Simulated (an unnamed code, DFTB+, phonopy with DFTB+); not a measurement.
# SiTe (F-43m): a ladder of cost for phonons

What does a cheap method lose on the vibrations of SiTe (F-43m)?

Main program and level: unnamed code; DFT LDA, scalar-relativistic, plane waves, PAW (first level).

The structure was built from a prototype and need not be the compound's stable phase.

**1. Set-up**

It takes space group F-43m (No. 216, cubic). The conventional cell has a = 6.694 Å, b = 6.694 Å, c = 6.694 Å, α = 90.00°, β = 90.00°, γ = 90.00°. Nearest to Si lie 4 Te at 2.90 Å. Nearest to Te lie 4 Si at 2.90 Å. Farther neighbours and most contacts between anions are not listed.

Coordinates:

```cif
data_structure
_symmetry_space_group_name_H-M 'F-43m'
_symmetry_Int_Tables_number 216
_cell_length_a 6.6936
_cell_length_b 6.6936
_cell_length_c 6.6936
_cell_angle_alpha 90.000
_cell_angle_beta 90.000
_cell_angle_gamma 90.000
_cell_volume 299.90
loop_
_atom_site_label
_atom_site_type_symbol
_atom_site_symmetry_multiplicity
_atom_site_Wyckoff_symbol
_atom_site_fract_x
_atom_site_fract_y
_atom_site_fract_z
_atom_site_occupancy
Si1 Si 4 a 0.00000 0.00000 0.00000 1
Te1 Te 4 c 0.75000 0.25000 0.75000 1
```

**2. A first look**

A cheap run with smearing and empty bands tells whether the crystal has a gap, which sets the smearing width and the k meshes later on.

Input file input.yaml:

```yaml
crystal:
  lattice:
    - [-3.34681, 0.0, 3.34681]
    - [0.0, 3.34681, 3.34681]
    - [-3.34681, 3.34681, 0.0]
  atoms:
    - { symbol: Si, position: [0.0, 0.0, 0.0] }
    - { symbol: Te, position: [0.75, 0.75, 0.75] }
kpoints:
  mp_grid: { grid: [6, 6, 6] }
hamiltonian:
  xc: lda
scf:
  occupations: { method: gaussian, width: 0.1 }
output:
  forces: true
  stress: true
  eigenvalues: true
```

On the command line:

```console
> dft run input.yaml --threads 2 --pin off --max-ram 5120MiB --backend cpu --events-out ev --progress --plain --runs-dir out
```

Numbers of over 12 decimals in the logs are rounded to 6 here.

Log:

```text
Engine: dft, x86_64-unknown-linux-gnu
Pseudopotentials: kind: paw
Pseudopotential: Si, paw, valence charge 4, recommended cutoff 420 eV (normal), Si.paw
Pseudopotential: Te, paw, valence charge 16, recommended cutoff 420 eV (normal), Te.paw
Functional definition: SPW92
  exchange = slater_x
  correlation = pw_c
Crystal: 2 atoms, lattice volume = 74.976 Å³
Basis set: ecut = 420 eV, 1459 PW (Γ)
Bands: 14, of which v1, the nominal top of the filled ones, is band 10 counted from 1 (9 counted from 0)
Symmetry: 24 space group operations
Space group: F-43m (ITA 216), of the structure as read, at distance tolerance 4.2e-5 Å
k-points: 16 of 216 (time reversal used)
Non-local potential: Si, projectors of the file, l = 0: 2, l = 1: 2, l = 2: 2
Non-local potential: Te, projectors of the file, l = 0: 2, l = 1: 2, l = 2: 2, l = 3: 2
[...]
E_ewald      = -1451.803183
  E_core_change = 0.762992  (= ΣΔE_core)
  E_smearing   = -0.004768  (= −TS)
  E_closure    = 0.000000  (closes the sum)
  Σ components = -7434.500686   (vs F -7434.500686, Δ=0.00e0)
--- Forces (eV/Å), atoms counted from 1 ---
  atom   1  Si    -0.00000000    -0.00000000    -0.00000000
  atom   2  Te     0.00000000     0.00000000     0.00000000
  max |Σ_I F_I| component: 5.74e-16 eV/Å
--- Stress (GPa, compression-positive) ---
       -3.317193      -0.000000       0.000000
       -0.000000      -3.317193       0.000000
        0.000000       0.000000      -3.317193
  P = ⅓ Tr σ = -3.3172 GPa (-33.172 kbar)
--- Band table (eV; the first three rows and the last of 16) ---
  k-point 0: bands = [... 6 lower, -0.2332, 2.3621, 2.3621, 2.3621, 5.2074, 5.2074, 5.2074, 8.7498]
  k-point 1: bands = [... 6 lower, -1.0462, 2.1637, 2.1637, 2.5824, 5.5286, 5.5286, 5.6254, 9.5702]
  k-point 2: bands = [... 6 lower, -2.2607, 1.8566, 1.8566, 2.4530, 5.9792, 5.9792, 7.1401, 10.1884]
  k-point 15: bands = [... 6 lower, -3.1887, 0.6486, 0.7697, 4.5401, 5.2049, 7.4468, 7.6569, 10.3188]
[key lines of the parts left out:]
SCF converged after 7 iterations
Free energy (F): -7434.500686 eV
Fermi energy:    4.532348 eV
```

Run time: 2.2 s. Hardware: 2 threads of Intel Xeon Platinum 8488C (Sapphire Rapids), shared host; peak memory 0.36 GiB.

Numbers from this step:

```
pressure          : -3.317 GPa
volume per atom   : 37.49 Å³
gap on the k-mesh : 0 eV
```

No gap opens on this mesh, so smearing is kept; the start stands at -3.3 GPa.

**3. Relaxation**

Harmonic phonons need atoms free of forces, and the cell at zero pressure is wanted, so the reference level first brings cell and atoms to rest.

Edit input.yaml of step 2 so:

```diff
@@ -9,3 +9,3 @@
 kpoints:
-  mp_grid: { grid: [6, 6, 6] }
+  mp_grid: { grid: [10, 10, 10] }
 hamiltonian:
@@ -18 +18,6 @@
   eigenvalues: true
+relax:
+  adjacent_minimum: "off"
+  f_tol: 0.005
+  max_steps: 80
+  cell: { stress_tol: 0.05 }
```

Log:

```text
[...]
Crystal: 2 atoms, lattice volume = 74.976 Å³
Basis set: ecut = 420 eV, 1459 PW (Γ)
Bands: 14, of which v1, the nominal top of the filled ones, is band 10 counted from 1 (9 counted from 0)
Symmetry: 24 space group operations
[...]
k-points: 47 of 1000 (time reversal used)
[...]
SCF iter   1: F=—  HF=-7434.527128 eV  |F-HF|=—  |Δ(HF+E_count)|=         —  Δρ=6.92e-3  dr2=7.37e-2  ethr=1.77e-3  ⟨swp⟩=6.3  Hψ=4183  notcnv=0
[...]
SCF iter   7: F=-7434.506949 eV  HF=-7434.506949 eV  |F-HF|=1.10e-8  |Δ(HF+E_count)|=   4.75e-7  Δρ=3.51e-6  dr2=1.50e-8  ethr=5.00e-10  ⟨swp⟩=6.2  Hψ=3041  notcnv=0
SCF 1 converged in 7 iterations: F = -7434.506949 eV  dr2 = 1.50e-8
[...]
relax step   1: F+E_penalty+E_count = -7434.50694877 eV  Δ(F+E_penalty+E_count) = +0.000e0 eV  max|allowed force component| = 2.359e-16 eV/Å  Δτ_max = 0.0000 Å  P = -3.500 GPa  Ω = 74.976 Å³  (7 SCF iters, dr2 threshold 1.00e-7 eV, accepted)
[...]
relax step   2: F+E_penalty+E_count = -7434.63100486 eV  Δ(F+E_penalty+E_count) = -1.241e-1 eV  max|allowed force component| = 2.486e-16 eV/Å  Δτ_max = 0.0000 Å  P = -0.380 GPa  Ω = 65.760 Å³  energy of the carried Pulay correction = +1.407e-3 eV  (6 SCF iters, dr2 threshold 2.00e-7 eV, accepted)
[...]
relax step   4: F+E_penalty+E_count = -7434.63203823 eV  Δ(F+E_penalty+E_count) = -3.530e-5 eV  max|allowed force component| = 4.857e-16 eV/Å  Δτ_max = 0.0000 Å  P = -0.001 GPa  Ω = 65.002 Å³  energy of the carried Pulay correction = +1.531e-3 eV  (4 SCF iters, dr2 threshold 2.91e-8 eV, accepted)
[...]
relax step   5: F+E_penalty+E_count = -7434.63086200 eV  Δ(F+E_penalty+E_count) = +1.176e-3 eV  max|allowed force component| = 4.834e-16 eV/Å  Δτ_max = 0.0000 Å  P = -0.014 GPa  Ω = 65.002 Å³  stress off target by 1.40e-2 GPa  SCF on the basis re-selected at this cell (its energy is not comparable with the rows above)  (6 SCF iters)
basis re-selected at this cell: Δ(F+E_penalty+E_count) = +1.176e-3 eV, ΔP = -0.013 GPa vs the last step (what re-selecting the basis moved, of the pressure what is left beyond the Pulay correction that the steps carried, after the strain that the cell walked since its last selection, with what the two solves' SCF thresholds leave and, on support functions, any second-order correction that the steps lacked; it is no m [...]
SCF converged after 6 iterations
Free energy (F): -7434.630862 eV
[...]
Internal energy: -7434.627167 eV  (E = F + TS)
E sigma→0 (E₀):  -7434.629015 eV
Entropy (-TS):   -0.003695 eV (-1.847 meV/atom)
Fermi energy:    6.059912 eV
[...]
--- Stress (GPa, compression-positive) ---
       -0.014037       0.000000       0.000000
        0.000000      -0.014037      -0.000000
        0.000000      -0.000000      -0.014037
  P = ⅓ Tr σ = -0.0140 GPa (-0.140 kbar)
--- Band table (eV; the first three rows and the last of 47) ---
  k-point 0: bands = [... 6 lower, 1.8812, 3.5378, 3.5378, 3.5378, 6.6067, 6.6067, 6.6067, 10.3452]
  k-point 1: bands = [... 6 lower, 1.2576, 3.4407, 3.4407, 3.8846, 6.7618, 6.7618, 6.7746, 10.7335]
  k-point 2: bands = [... 6 lower, 0.1948, 3.2231, 3.2231, 4.0940, 7.1046, 7.1046, 7.4805, 11.5118]
  k-point 46: bands = [... 6 lower, -2.1894, 1.4181, 1.5939, 6.4994, 7.0632, 8.7298, 9.0116, 12.2305]
--- Relaxed structure (4 steps of the walk, 4 accepted, 1 SCFs on fresh bases) ---
  F+E_penalty+E_count = -7434.63086200 eV   max|allowed force component| = 4.834e-16 eV/Å   (the final SCF, on the basis selected at the relaxed cell)
  cell:  # Å, volume = 65.0024 Å³
    - [-3.191291, 0, 3.191291]
    - [0, 3.191291, 3.191291]
    - [-3.191291, 3.191291, 0]
  atoms:
    - { symbol: Si, position: [0, 0, 0] }
    - { symbol: Te, position: [0.75, 0.75, 0.75] }
```

The job ended after 17 s (2 threads; peak memory 0.45 GiB; 33 s of CPU time).

The steps of the relaxation:

| step | energy less that of the first step (eV) | largest force component (eV/Å) | pressure (GPa) | volume (Å³) |
| --- | --- | --- | --- | --- |
| 1 | 0.0000 | 0.0000 | -3.50 | 74.98 |
| 2 | -0.1241 | 0.0000 | -0.38 | 65.76 |
| 3 | -0.1251 | 0.0000 | 0.11 | 64.79 |
| 4 | -0.1251 | 0.0000 | 0.00 | 65.00 |
| 5* | -0.1239 | 0.0000 | -0.01 | 65.00 |

Relaxation steps marked * repeat the geometry before them on a plane-wave basis chosen anew for their cell, so energy and pressure can jump there.

The run keeps the 24 symmetry operations that it works with, so distortions that break them were not tested.

| conventional cell, symmetrised | before | after | change |
| --- | --- | --- | --- |
| a (Å) | 6.694 | 6.383 | -4.6 % |
| b (Å) | 6.694 | 6.383 | -4.6 % |
| c (Å) | 6.694 | 6.383 | -4.6 % |
| volume (Å³/atom) | 37.49 | 32.50 | -13.3 % |

The relaxed structure:

```cif
data_structure
_symmetry_space_group_name_H-M 'P 1'
_symmetry_Int_Tables_number 1
_cell_length_a 4.5132
_cell_length_b 4.5132
_cell_length_c 4.5132
_cell_angle_alpha 60.000
_cell_angle_beta 60.000
_cell_angle_gamma 60.000
_cell_volume 65.00
loop_
_atom_site_label
_atom_site_type_symbol
_atom_site_fract_x
_atom_site_fract_y
_atom_site_fract_z
_atom_site_occupancy
Si1 Si 0.00000 0.00000 0.00000 1
Te2 Te 0.75000 0.75000 0.75000 1
```

Worked out from the results:

| Quantity | Value |
| --- | --- |
| pressure | -0.01404 GPa |
| volume per atom | 32.50 Å³ |

**4. Relaxation**

The search is taken up again from its last cell.

Edit input.yaml of step 3 so:

```diff
@@ -2,5 +2,5 @@
   lattice:
-    - [-3.34681, 0.0, 3.34681]
-    - [0.0, 3.34681, 3.34681]
-    - [-3.34681, 3.34681, 0.0]
+    - [-3.1912909468, 0.0, 3.1912909468]
+    - [0.0, 3.1912909468, 3.1912909468]
+    - [-3.1912909468, 3.1912909468, 0.0]
   atoms:
```

Log:

```text
[...]
Crystal: 2 atoms, lattice volume = 65.002 Å³
Basis set: ecut = 420 eV, 1243 PW (Γ)
Bands: 14, of which v1, the nominal top of the filled ones, is band 10 counted from 1 (9 counted from 0)
Symmetry: 24 space group operations
[...]
k-points: 47 of 1000 (time reversal used)
[...]
SCF iter   1: F=—  HF=-7434.643157 eV  |F-HF|=—  |Δ(HF+E_count)|=         —  Δρ=6.28e-3  dr2=3.85e-2  ethr=1.77e-3  ⟨swp⟩=6.0  Hψ=4154  notcnv=0
[...]
SCF iter   7: F=-7434.630862 eV  HF=-7434.630862 eV  |F-HF|=7.77e-9  |Δ(HF+E_count)|=   5.58e-8  Δρ=3.52e-6  dr2=9.62e-9  ethr=5.00e-10  ⟨swp⟩=6.1  Hψ=3339  notcnv=0
SCF 1 converged in 7 iterations: F = -7434.630862 eV  dr2 = 9.62e-9
[...]
relax step   1: F+E_penalty+E_count = -7434.63086200 eV  Δ(F+E_penalty+E_count) = +0.000e0 eV  max|allowed force component| = 2.359e-16 eV/Å  Δτ_max = 0.0000 Å  P = -0.014 GPa  Ω = 65.002 Å³  (7 SCF iters, dr2 threshold 1.00e-7 eV, accepted)
[...]
SCF 2 converged in 5 iterations: F = -7434.630862 eV  dr2 = 8.21e-12
relax step   2: F+E_penalty+E_count = -7434.63086200 eV  Δ(F+E_penalty+E_count) = -1.253e-9 eV  max|allowed force component| = 2.764e-16 eV/Å  Δτ_max = 0.0000 Å  P = -0.014 GPa  Ω = 65.002 Å³  stress off target by 1.40e-2 GPa  SCF on the basis re-selected at this cell (its energy is not comparable with the rows above)  (5 SCF iters)
basis re-selected at this cell: Δ(F+E_penalty+E_count) = -1.253e-9 eV, ΔP = -0.000 GPa vs the last step (what re-selecting the basis moved, of the pressure what is left beyond the Pulay correction that the steps carried, after the strain that the cell walked since its last selection, with what the two solves' SCF thresholds leave and, on support functions, any second-order correction that the steps lacked; it is no m [...]
SCF converged after 5 iterations
Free energy (F): -7434.630862 eV
[...]
Internal energy: -7434.627167 eV  (E = F + TS)
E sigma→0 (E₀):  -7434.629015 eV
Entropy (-TS):   -0.003695 eV (-1.847 meV/atom)
Fermi energy:    6.059911 eV
[...]
--- Stress (GPa, compression-positive) ---
       -0.014039      -0.000000       0.000000
        0.000000      -0.014039       0.000000
        0.000000       0.000000      -0.014039
  P = ⅓ Tr σ = -0.0140 GPa (-0.140 kbar)
--- Band table (eV; the first three rows and the last of 47) ---
  k-point 0: bands = [... 6 lower, 1.8812, 3.5378, 3.5378, 3.5378, 6.6067, 6.6067, 6.6067, 10.3452]
  k-point 1: bands = [... 6 lower, 1.2576, 3.4407, 3.4407, 3.8846, 6.7618, 6.7618, 6.7746, 10.7335]
  k-point 2: bands = [... 6 lower, 0.1948, 3.2231, 3.2231, 4.0940, 7.1046, 7.1046, 7.4805, 11.5118]
  k-point 46: bands = [... 6 lower, -2.1894, 1.4181, 1.5939, 6.4994, 7.0632, 8.7298, 9.0116, 12.2305]
--- Relaxed structure (1 steps of the walk, 1 accepted, 1 SCFs on fresh bases) ---
[...]
cell:  # Å, volume = 65.0024 Å³
    - [-3.1912909468, 0.0, 3.1912909468]
    - [0.0, 3.1912909468, 3.1912909468]
    - [-3.1912909468, 3.1912909468, 0.0]
  atoms:
    - { symbol: Si, position: [0.0, 0.0, 0.0] }
    - { symbol: Te, position: [0.750000, 0.750000, 0.750000] }
```

Run time: 4.7 s. Hardware: 2 threads; peak memory 0.44 GiB; 8.8 s of CPU time.

Little changed from the start: no atom moved by 0.005 Å and no cell edge by 0.1 %.

**5. Tight relaxation**

Linear response wants forces and stress near zero, so the relaxation is tightened. Mesh or smearing change with it, which can move the cell a little.

input.yaml, the sections that differ from step 4:

```yaml
kpoints:
  mp_grid: { grid: [12, 12, 12] }
scf:
  occupations: { method: methfessel_paxton, width: 0.15 }
relax:
  adjacent_minimum: "off"
  f_tol: 0.001
  max_steps: 60
  cell: { stress_tol: 0.01 }
# crystal, hamiltonian, output: as in step 4
```

Log:

```text
[...]
Crystal: 2 atoms, lattice volume = 65.002 Å³
Basis set: ecut = 420 eV, 1243 PW (Γ)
Bands: 14, of which v1, the nominal top of the filled ones, is band 10 counted from 1 (9 counted from 0)
Symmetry: 24 space group operations
[...]
k-points: 72 of 1728 (time reversal used)
[...]
SCF iter   1: F=—  HF=-7434.637268 eV  |F-HF|=—  |Δ(HF+E_count)|=         —  Δρ=6.30e-3  dr2=3.83e-2  ethr=1.77e-3  ⟨swp⟩=5.8  Hψ=6235  notcnv=0
[...]
SCF iter   6: F=-7434.625426 eV  HF=-7434.625426 eV  |F-HF|=1.79e-9  |Δ(HF+E_count)|=   5.75e-8  S|Δr|=    0.00e0  Δρ=2.97e-6  dr2=1.22e-8  ethr=5.00e-10  ⟨swp⟩=6.5  Hψ=4965  notcnv=0
SCF 1 converged in 6 iterations: F = -7434.625426 eV  dr2 = 1.22e-8
[...]
relax step   1: F+E_penalty+E_count = -7434.62542554 eV  Δ(F+E_penalty+E_count) = +0.000e0 eV  max|allowed force component| = 2.498e-16 eV/Å  Δτ_max = 0.0000 Å  P = +0.010 GPa  Ω = 65.002 Å³  (6 SCF iters, dr2 threshold 1.00e-7 eV, accepted)
[...]
SCF 2 converged in 5 iterations: F = -7434.625426 eV  dr2 = 1.43e-13
relax step   2: F+E_penalty+E_count = -7434.62542554 eV  Δ(F+E_penalty+E_count) = -1.500e-9 eV  max|allowed force component| = 3.146e-16 eV/Å  Δτ_max = 0.0000 Å  P = +0.010 GPa  Ω = 65.002 Å³  stress off target by 9.78e-3 GPa  SCF on the basis re-selected at this cell (its energy is not comparable with the rows above)  (5 SCF iters)
[...]
SCF converged after 5 iterations
Stability not checked: this state was not tested for a lower state beside it, because cold or Methfessel-Paxton smearing, or corrected tetrahedra, fill the levels in a way that the test cannot read (fill_not_monotonic; see scf.lower_state_search)
Free energy (F): -7434.625426 eV
[...]
Internal energy: -7434.624000 eV  (E = F + TS)
E sigma→0 (E₀):  -7434.625069 eV
Entropy (-TS):   -0.001426 eV (-0.713 meV/atom)
Fermi energy:    6.090774 eV
[...]
--- Stress (GPa, compression-positive) ---
        0.009778      -0.000000       0.000000
       -0.000000       0.009778       0.000000
        0.000000       0.000000       0.009778
  P = ⅓ Tr σ = 0.0098 GPa (0.098 kbar)
--- Band table (eV; the first three rows and the last of 72) ---
  k-point 0: bands = [... 6 lower, 1.8837, 3.5367, 3.5367, 3.5367, 6.6085, 6.6085, 6.6085, 10.3448]
  k-point 1: bands = [... 6 lower, 1.4197, 3.4677, 3.4677, 3.8112, 6.7181, 6.7187, 6.7187, 10.6215]
  k-point 2: bands = [... 6 lower, 0.5560, 3.3002, 3.3002, 4.0721, 6.9858, 6.9858, 7.1791, 11.2657]
  k-point 71: bands = [... 6 lower, -2.1797, 1.3774, 1.5689, 6.7355, 7.4635, 8.2858, 8.7389, 12.2151]
--- Relaxed structure (1 steps of the walk, 1 accepted, 1 SCFs on fresh bases) ---
[...]
cell:  # Å, volume = 65.0024 Å³
    - [-3.1912909468, 0.0, 3.1912909468]
    - [0.0, 3.1912909468, 3.1912909468]
    - [-3.1912909468, 3.1912909468, 0.0]
  atoms:
    - { symbol: Si, position: [0.0, 0.0, 0.0] }
    - { symbol: Te, position: [0.750000, 0.750000, 0.750000] }
```

The job ended after 8.4 s (2 threads; peak memory 0.47 GiB).

Little changed from the start: no atom moved by 0.005 Å and no cell edge by 0.1 %.

Worked out from the results:

```
pressure : 0.009778 GPa
```

The pressure is down to 0.010 GPa, small enough for phonons.

(Part 1 of 3 ends here.)

[Host names and launcher messages were left out of these logs when they were recorded.]

[Logs are printed without paths, hosts, clocks, repeated set-up lines and the standing remarks that a program may print on its own settings, such as how far it seeks lower states.]

[Hosts, paths, dates, database ids (printed as entryN), source tags and the programs' standing remarks are cut or masked in the printed files.]
